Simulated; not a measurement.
Records of electronic-structure calculations.

### Rh(111) / 6.0 Å vacuum / Zn(0001): current against voltage

The cell holds 23 atoms: 12 Rh and 11 Zn. Cell: a = 2.689 Å, b = 2.689 Å, c = 68.440 Å, α = 90.0°, β = 90.0°, γ = 120.0°. It derives from Rh and Zn. Regions: left lead, 12 atoms (12 Rh); right lead, 11 atoms (11 Zn). Vacuum lies along c.

* method: plane-wave DFT, PBEsol, PAW files; density and current solved under bias between two reservoirs (Landauer), atoms on ideal sites; PAW set soft_1 (and 1 further level or step)
* program: unnamed code
* settings of one run: cutoff 420 eV, 8×8×1 k-mesh, Fermi-Dirac occupations, smearing width 0.1 eV, left face Rh(111), right face Zn(0001), gap 6 A, plane to plane, PAW set soft 1
* cost: 1 run, 15 min in all on 4 threads of Arm Neoverse V1, shared host (the runs of this entry)
* notes: The program’s warnings: xc potential rough in thin density. On every other k-point the current differs by up to 7.3 % (at -1 V), a sign, though no proof, that the mesh serves. 1 further run is left out: refused by the program, or repeats without effect or without named leads.
* conductance at 0 V: 8.8e12 S/m²
* current density at -1 V: -6.28e12 A/m²
* current density at -0.5 V: -3.43e12 A/m²
* current density at 0.5 V: 4.44e12 A/m²
* current density at 1 V: 1.00e13 A/m²
* voltage drop at 1 V: 0.995 V

The junction passes 1.0e13 A/m² at 1 V and has a conductance of 8.8e12 S/m² at 0 V. With 0.0071 G0 per surface cell the junction is in the tunnelling regime.

[Hosts, paths, dates, database ids (printed as entryN), source tags and the programs' standing remarks are cut or masked in the printed files.]
